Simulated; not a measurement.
# LiBr (model cell, started as zinc blende): phonons and vibrational spectra

How does LiBr (model cell, started as zinc blende) vibrate, and is this structure a minimum?

Main program and level: unnamed code; DFT PBEsol, scalar-relativistic, plane waves, PAW; PAW set soft_1.

The structure was built from a prototype and need not be the compound's stable phase.

## 1. The structure

It takes space group F-43m (No. 216, cubic). The conventional cell has a = 5.905 Å, b = 5.905 Å, c = 5.905 Å, α = 90.00°, β = 90.00°, γ = 90.00°. Nearest to Li lie 4 Br at 2.56 Å. Nearest to Br lie 4 Li at 2.56 Å. Farther neighbours and most contacts between anions are not listed.

## 2. Relaxation

Harmonic phonons are second derivatives at a point where the forces vanish, and they are wanted at zero stress, so atoms and cell are relaxed first.

Contents of input.yaml:

```yaml
crystal:
  lattice:
    - [0.0, 2.95234, 2.95234]
    - [2.95234, 0.0, 2.95234]
    - [2.95234, 2.95234, 0.0]
  atoms:
    - { symbol: Li, position: [0.0, 0.0, 0.0] }
    - { symbol: Br, position: [0.25, 0.25, 0.25] }
kpoints:
  mp_grid: { grid: [6, 6, 6] }
hamiltonian:
  xc: pbesol
  pseudopotentials: { kind: paw, paw: { folder: soft_1 }, xc_functional: pbe }
scf:
  occupations: { method: gaussian, width: 0.02 }
output:
  forces: true
  stress: true
  eigenvalues: true
relax:
  adjacent_minimum: "off"
  f_tol: 0.005
  max_steps: 80
  cell: { stress_tol: 0.05 }
```

Launch:

```
dft run input.yaml --threads 4 --pin off --max-ram 10240MiB --backend cpu --events-out ev --progress --plain --runs-dir out
```

Numbers of over 12 decimals in the logs are rounded to 6 here.

Log:

```text
Engine: dft, aarch64-unknown-linux-gnu
Pseudopotentials: kind: paw
Pseudopotential: Li, paw, valence charge 3, recommended cutoff 420 eV (normal), soft_1/Li.paw
Pseudopotential: Br, paw, valence charge 7, recommended cutoff 420 eV (normal), soft_1/Br.paw
Functional definition: PBEsol
  exchange = pbesol_x
  correlation = pbesol_c
Crystal: 2 atoms, lattice volume = 51.467 Å³
Basis set: ecut = 420 eV, 965 PW (Γ), exchange–correlation on 60×60×60 points (8 copies of the dense FFT grid, shifted against one another)
Bands: 9, of which v1, the nominal top of the filled ones, is band 5 counted from 1 (4 counted from 0)
Symmetry: 24 space group operations
Space group: F-43m (ITA 216), of the structure as read, at distance tolerance 3.7e-5 Å
k-points: 16 of 216 (time reversal used)
Non-local potential: Li, projectors of the file, l = 0: 3, l = 1: 2, l = 2: 1
Non-local potential: Br, projectors of the file, l = 0: 2, l = 1: 2, l = 2: 2
PAW form: soft (Blöchl's): semilocal exchange-correlation on the pseudo side does not see the compensation charge
PAW frozen core: Br, regenerated for the run's functional, and the local potential with it (the file was generated under x = pbe(κ = 0.804, μ = 0.219515), c = pbe(β = 0.066725))
PAW one-centre angular grid: Li, 110 points (default); XC on 64 Gauss nodes
PAW one-centre angular grid: Br, 110 points (default); XC on 64 Gauss nodes
Initial density: superposition of atomic densities (chi_scale 0.1, normalization cell, long waves kept (reshape's long-wave potential 0.00 eV rms))
Initial wavefunctions: pseudopotential atomic-orbital guess
Functional: x = pbesol(κ = 0.804, μ = 0.123457), c = pbesol(β = 0.046)
SCF iter   1: F=—  HF=-2942.611367 eV  |F-HF|=—  |Δ(HF+E_count)|=         —  Δρ=2.41e-2  dr2=3.04e-1  ethr=3.10e-3  ⟨swp⟩=7.0  Hψ=989  notcnv=0
preconditioner: auto → none  [insulator: Δε(μ)=4.481 eV  Ē_g=12.331 eV  σ=0.020 eV  W_gap=1.00  n_scr=8 (ndim 8)  ℏωp=14.6 eV  f_vac=0.000  D(μ)=0.00/eV (n_scr^D=0)  ε∞_Penn≈2.4]
SCF iter   2: F=—  HF=-2942.557574 eV  |F-HF|=—  |Δ(HF+E_count)|=   5.38e-2  Δρ=1.08e-2  dr2=5.81e-2  ethr=3.04e-3  ⟨swp⟩=2.0  Hψ=336  notcnv=0
SCF iter   3: F=—  HF=-2942.556411 eV  |F-HF|=—  |Δ(HF+E_count)|=   1.16e-3  Δρ=1.30e-3  dr2=7.13e-4  ethr=5.81e-4  ⟨swp⟩=3.0  Hψ=260  notcnv=0
SCF iter   4: F=—  HF=-2942.556679 eV  |F-HF|=—  |Δ(HF+E_count)|=   2.68e-4  Δρ=3.51e-4  dr2=8.08e-5  ethr=7.13e-6  ⟨swp⟩=2.0  Hψ=261  notcnv=0
SCF iter   5: F=—  HF=-2942.556747 eV  |F-HF|=—  |Δ(HF+E_count)|=   6.79e-5  Δρ=5.25e-5  dr2=1.36e-6  ethr=8.08e-7  ⟨swp⟩=2.0  Hψ=204  notcnv=0
SCF iter   6: F=-2942.556749 eV  HF=-2942.556749 eV  |F-HF|=5.97e-8  |Δ(HF+E_count)|=   2.57e-6  Δρ=7.53e-6  dr2=2.85e-8  ethr=1.00e-9  ⟨swp⟩=7.0  Hψ=812  notcnv=0
SCF 1 converged in 6 iterations: F = -2942.556749 eV  dr2 = 2.85e-8
  greatest PAW one-centre occupation: 1.000 electrons in one spin orbital (limit 2), on the Li atom at site 0 (counted from 0), in its partial waves of l = 0
relax step   1: F+E_penalty+E_count = -2942.55674936 eV  Δ(F+E_penalty+E_count) = +0.000e0 eV  max|allowed force component| = 6.939e-18 eV/Å  Δτ_max = 0.0000 Å  P = -0.925 GPa  Ω = 51.467 Å³  (6 SCF iters, dr2 threshold 1.00e-7 eV, accepted)
Crystal: 2 atoms, lattice volume = 49.836 Å³
Basis set: ecut = 420 eV, 941 PW (Γ), exchange–correlation on 60×60×60 points (8 copies of the dense FFT grid, shifted against one another)
Initial density: handed on by an earlier stage of this run
Initial wavefunctions: those handed on with the density
iter 1 solved again at ethr=5.50e-6 eV; its pass at ethr=3.10e-3 eV (dr2=5.50e-4 eV) is discarded
SCF iter   1: F=—  HF=-2942.563546 eV  |F-HF|=—  |Δ(HF+E_count)|=         —  Δρ=7.98e-4  dr2=5.78e-4  ethr=5.50e-6  ⟨swp⟩=2.8  Hψ=1221  notcnv=0
preconditioner: auto → none  [insulator: Δε(μ)=4.793 eV  Ē_g=12.701 eV  σ=0.020 eV  W_gap=1.00  n_scr=8 (ndim 8)  ℏωp=14.9 eV  f_vac=0.019  D(μ)=0.00/eV (n_scr^D=0)  ε∞_Penn≈2.4]
SCF iter   2: F=—  HF=-2942.563384 eV  |F-HF|=—  |Δ(HF+E_count)|=   1.62e-4  Δρ=3.28e-4  dr2=9.93e-5  ethr=5.50e-6  ⟨swp⟩=2.3  Hψ=185  notcnv=0
SCF iter   3: F=—  HF=-2942.563379 eV  |F-HF|=—  |Δ(HF+E_count)|=   4.61e-6  Δρ=7.26e-5  dr2=3.50e-6  ethr=9.93e-7  ⟨swp⟩=2.5  Hψ=215  notcnv=0
SCF iter   4: F=-2942.563379 eV  HF=-2942.563379 eV  |F-HF|=2.23e-7  |Δ(HF+E_count)|=   1.42e-7  Δρ=1.83e-5  dr2=1.46e-7  ethr=2.00e-9  ⟨swp⟩=4.4  Hψ=731  notcnv=0
SCF 2 converged in 4 iterations: F = -2942.563379 eV  dr2 = 1.46e-7
relax step   2: F+E_penalty+E_count = -2942.56337944 eV  Δ(F+E_penalty+E_count) = -6.630e-3 eV  max|allowed force component| = 9.252e-18 eV/Å  Δτ_max = 0.0000 Å  P = -0.347 GPa  Ω = 49.836 Å³  energy of the carried Pulay correction = +7.263e-5 eV  (4 SCF iters, dr2 threshold 2.00e-7 eV, accepted)
Crystal: 2 atoms, lattice volume = 48.906 Å³
iter 1 solved again at ethr=1.85e-6 eV; its pass at ethr=3.10e-3 eV (dr2=1.85e-4 eV) is discarded
SCF iter   1: F=—  HF=-2942.564405 eV  |F-HF|=—  |Δ(HF+E_count)|=         —  Δρ=4.71e-4  dr2=1.98e-4  ethr=1.85e-6  ⟨swp⟩=2.9  Hψ=1235  notcnv=0
preconditioner: auto → none  [insulator: Δε(μ)=4.847 eV  Ē_g=12.785 eV  σ=0.020 eV  W_gap=1.00  n_scr=8 (ndim 8)  ℏωp=15.0 eV  f_vac=0.018  D(μ)=0.00/eV (n_scr^D=0)  ε∞_Penn≈2.4]
SCF iter   2: F=—  HF=-2942.564361 eV  |F-HF|=—  |Δ(HF+E_count)|=   4.40e-5  Δρ=1.96e-4  dr2=3.50e-5  ethr=1.85e-6  ⟨swp⟩=1.3  Hψ=159  notcnv=0
SCF iter   3: F=—  HF=-2942.564359 eV  |F-HF|=—  |Δ(HF+E_count)|=   2.45e-6  Δρ=4.29e-5  dr2=1.14e-6  ethr=3.50e-7  ⟨swp⟩=2.5  Hψ=215  notcnv=0
SCF iter   4: F=-2942.564359 eV  HF=-2942.564359 eV  |F-HF|=7.94e-8  |Δ(HF+E_count)|=   7.23e-8  Δρ=1.10e-5  dr2=5.24e-8  ethr=2.00e-9  ⟨swp⟩=6.4  Hψ=759  notcnv=0
SCF 3 converged in 4 iterations: F = -2942.564359 eV  dr2 = 5.24e-8
relax step   3: F+E_penalty+E_count = -2942.56435916 eV  Δ(F+E_penalty+E_count) = -9.797e-4 eV  max|allowed force component| = 4.626e-18 eV/Å  Δτ_max = 0.0000 Å  P = +0.031 GPa  Ω = 48.906 Å³  energy of the carried Pulay correction = +1.151e-4 eV  (4 SCF iters, dr2 threshold 2.00e-7 eV, accepted)
Initial wavefunctions: pseudopotential atomic-orbital guess (no wavefunctions were taken with the density)
iter 1 solved again at ethr=1.99e-5 eV; its pass at ethr=3.10e-3 eV (dr2=1.99e-3 eV) is discarded
SCF iter   1: F=—  HF=-2942.564242 eV  |F-HF|=—  |Δ(HF+E_count)|=         —  Δρ=2.93e-5  dr2=1.00e-7  ethr=1.99e-5  ⟨swp⟩=2.0  Hψ=1354  notcnv=0
eigensolver tolerance schedule: the retry pair's looser diagonalisation over-reported the residual by 19790.98 of it (diagonalisation noise at an unbounded share of the residual, at the tolerance the schedule requests for it); recorded, not acted on — ethr = c·dr2/N_el stays at c = 1.0e-1
preconditioner: auto → none  [insulator: Δε(μ)=4.857 eV  Ē_g=12.792 eV  σ=0.020 eV  W_gap=1.00  n_scr=8 (ndim 8)  ℏωp=15.0 eV  f_vac=0.020  D(μ)=0.00/eV (n_scr^D=0)  ε∞_Penn≈2.4]
SCF iter   2: F=—  HF=-2942.564245 eV  |F-HF|=—  |Δ(HF+E_count)|=   3.46e-6  Δρ=1.32e-5  dr2=1.94e-8  ethr=1.00e-9  ⟨swp⟩=3.0  Hψ=286  notcnv=0
SCF iter   3: F=—  HF=-2942.564245 eV  |F-HF|=—  |Δ(HF+E_count)|=   9.88e-8  Δρ=2.77e-6  dr2=1.27e-9  ethr=1.94e-10  ⟨swp⟩=2.0  Hψ=208  notcnv=0
SCF iter   4: F=—  HF=-2942.564245 eV  |F-HF|=—  |Δ(HF+E_count)|=   3.44e-9  Δρ=6.18e-7  dr2=1.16e-10  ethr=1.27e-11  ⟨swp⟩=2.4  Hψ=206  notcnv=0
SCF iter   5: F=—  HF=-2942.564245 eV  |F-HF|=—  |Δ(HF+E_count)|=  7.73e-11  Δρ=3.08e-7  dr2=2.01e-11  ethr=1.00e-12  ⟨swp⟩=6.0  Hψ=540  notcnv=0
SCF iter   6: F=-2942.564245 eV  HF=-2942.564245 eV  |F-HF|=2.73e-12  |Δ(HF+E_count)|=  1.23e-11  Δρ=1.89e-8  dr2=6.19e-14  ethr=1.00e-12  ⟨swp⟩=5.0  Hψ=512  notcnv=0
SCF 4 converged in 6 iterations: F = -2942.564245 eV  dr2 = 6.19e-14
relax step   4: F+E_penalty+E_count = -2942.56424532 eV  Δ(F+E_penalty+E_count) = +1.138e-4 eV  max|allowed force component| = 9.252e-18 eV/Å  Δτ_max = 0.0000 Å  P = +0.031 GPa  Ω = 48.906 Å³  stress off target by 3.08e-2 GPa  SCF on the basis re-selected at this cell (its energy is not comparable with the rows above)  (6 SCF iters)
basis re-selected at this cell: Δ(F+E_penalty+E_count) = +1.138e-4 eV, ΔP = +0.000 GPa vs the last step (what re-selecting the basis moved, of the pressure what is left beyond the Pulay correction that the steps carried, after the strain that the cell walked since its last selection, with what the two solves' SCF thresholds leave and, on support functions, any second-order correction that the steps lacked; it is no m [...]
SCF converged after 6 iterations
Free energy (F): -2942.564245 eV
Harris-Foulkes:  -2942.564245 eV  (|F-HF|=2.73e-12)
Internal energy: -2942.564245 eV  (E = F + TS)
E sigma→0 (E₀):  -2942.564245 eV
Fermi energy:    2.706344 eV
--- Per-component energies (eV) ---
  E_band       = -114.404880
  E_kinetic    = 148.773879
  E_local      = -360.159559  (includes V_loc(G=0)·N_el)
  E_nonlocal   = 32.352393
  E_hartree    = 103.874514
  E_xc         = -204.358261
  E_vxc        = -121.273805  (∫ρ·V_xc dr)
  E_paw        = -2291.551942  (= ΣΔE_a)
  E_vpaw       = -21.847075  (= ΣTr[D̂ρ^β])
  E_aug_tail   = 0.000261  (compensation charges beyond the density's cutoff)
  E_ewald      = -371.587801
  E_core_change = 0.092271  (= ΣΔE_core)
  E_smearing   = -0.000000  (= −TS)
  E_closure    = 0.000000  (closes the sum)
  Σ components = -2942.564245   (vs F -2942.564245, Δ=0.00e0)
--- Forces (eV/Å), atoms counted from 1 ---
  atom   1  Li    -0.00000000    -0.00000000    -0.00000000
  atom   2  Br    -0.00000000    -0.00000000    -0.00000000
  max |Σ_I F_I| component: 1.67e-16 eV/Å
--- Stress (GPa, compression-positive) ---
        0.030847       0.000000      -0.000000
        0.000000       0.030847       0.000000
       -0.000000       0.000000       0.030847
  P = ⅓ Tr σ = 0.0308 GPa (0.308 kbar)
--- Band table (eV; the first three rows and the last of 16) ---
  k-point 0: bands = ["-42.7023", "-12.6321", "0.2775", "0.2775", "0.2775", "5.1351", "9.0335", "9.0335", "9.0335"]
  k-point 1: bands = ["-42.7021", "-12.5695", "-0.4252", "0.1900", "0.1900", "5.8758", "9.2457", "9.2996", "9.2996"]
  k-point 2: bands = ["-42.7017", "-12.4382", "-1.4811", "0.0282", "0.0282", "6.8984", "9.3718", "9.3718", "9.7445"]
  k-point 15: bands = ["-42.7013", "-12.2844", "-1.3680", "-0.8823", "-0.7653", "6.8121", "9.2295", "10.4234", "11.4053"]
--- Relaxed structure (3 steps of the walk, 3 accepted, 1 SCFs on fresh bases) ---
  F+E_penalty+E_count = -2942.56424532 eV   max|allowed force component| = 9.252e-18 eV/Å   (the final SCF, on the basis selected at the relaxed cell)
  cell:  # Å, volume = 48.9059 Å³
    - [0, 2.902532, 2.902532]
    - [2.902532, 0, 2.902532]
    - [2.902532, 2.902532, 0]
  atoms:
    - { symbol: Li, position: [0, 0, 0] }
    - { symbol: Br, position: [0.250000, 0.250000, 0.250000] }
```

Elapsed: 1.3 s, on 4 threads of Arm Neoverse V2, shared host; peak memory 0.29 GiB.

Step by step:

```tsv
step	energy less that of the first step (eV)	largest force component (eV/Å)	pressure (GPa)	volume (Å³)
1	0.0000	0.0000	-0.92	51.47
2	-0.0066	0.0000	-0.35	49.84
3	-0.0076	0.0000	0.03	48.91
4*	-0.0075	0.0000	0.03	48.91
```

Relaxation steps marked * repeat the geometry before them on a plane-wave basis chosen anew for their cell, so energy and pressure can jump there.

The run keeps the 24 symmetry operations that it works with, so distortions that break them were not tested.

```tsv
conventional cell, symmetrised	before	after	change
a (Å)	5.905	5.805	-1.7 %
b (Å)	5.905	5.805	-1.7 %
c (Å)	5.905	5.805	-1.7 %
volume (Å³/atom)	25.73	24.45	-5.0 %
```

The relaxed structure:

```
Li Br
1.0
     0.00000    2.90253    2.90253
     2.90253    0.00000    2.90253
     2.90253    2.90253    0.00000
Li Br
1 1
Direct
  0.00000 0.00000 0.00000
  0.25000 0.25000 0.25000
```

Numbers from this step:

| Quantity | Value |
| --- | --- |
| pressure | 0.03085 GPa |
| gap on the k-mesh | 4.858 eV |
| volume per atom | 24.45 Å³ |
| direct gap on mesh | 4.858 eV |

In this step the volume went from 25.73 to 24.45 Å³/atom.

## 3. Relaxing to small forces for the phonons

Phonons need a cell at rest on their own settings, so the relaxation is repeated with tight tolerances on forces and stress, using the mesh and the filling of the phonon run that follows.

input.yaml, the sections that differ from step 2:

```yaml
crystal:
  lattice:
    - [0.0, 2.9025316837, 2.9025316837]
    - [2.9025316837, 0.0, 2.9025316837]
    - [2.9025316837, 2.9025316837, 0.0]
  atoms:
    - { symbol: Li, position: [0.0, 0.0, 0.0] }
    - { symbol: Br, position: [0.25, 0.25, 0.25] }
kpoints:
  mp_grid: { grid: [8, 8, 8] }
scf:
  occupations: { method: fixed }
relax:
  adjacent_minimum: "off"
  f_tol: 0.001
  max_steps: 60
  cell: { stress_tol: 0.01 }
# hamiltonian, output: as in step 2
```

Log:

```text
[...]
Crystal: 2 atoms, lattice volume = 48.906 Å³
Basis set: ecut = 420 eV, 941 PW (Γ), exchange–correlation on 60×60×60 points (8 copies of the dense FFT grid, shifted against one another)
Bands: 9, of which v1, the nominal top of the filled ones, is band 5 counted from 1 (4 counted from 0)
Symmetry: 24 space group operations
[...]
k-points: 29 of 512 (time reversal used)
[...]
P = ⅓ Tr σ = 0.0000 GPa (0.000 kbar)
--- Band table (eV; the first three rows and the last of 29) ---
[...]
--- Relaxed structure (3 steps of the walk, 3 accepted, 1 SCFs on fresh bases) ---
[...]
cell:  # Å, volume = 48.9769 Å³
    - [0, 2.903936, 2.903936]
    - [2.903936, 0, 2.903936]
    - [2.903936, 2.903936, 0]
  atoms:
    - { symbol: Li, position: [0, 0, 0] }
    - { symbol: Br, position: [0.250000, 0.250000, 0.250000] }
[key lines of the parts left out:]
SCF converged after 5 iterations
Free energy (F): -2942.564299 eV
Fermi energy:    0.267202 eV
```

Elapsed: 1.7 s, on 4 threads; peak memory 0.3 GiB.

Little changed from the start: no atom moved by 0.005 Å and no cell edge by 0.1 %.

This step gave:

- pressure: 7.06e-6 GPa
- gap on the k-mesh: 4.854 eV
- volume per atom: 24.49 Å³
- direct gap on mesh: 4.854 eV

The forces vanish by symmetry and the pressure is 0.000 GPa, within the tolerances set. The cell now holds 24.49 Å³/atom.

(Continued in part 2 of 3.)

[Logs are printed without paths, hosts, clocks, repeated set-up lines and the standing remarks that a program may print on its own settings, such as how far it seeks lower states.]

[Hosts, paths, dates, database ids (printed as entryN), source tags and the programs' standing remarks are cut or masked in the printed files.]
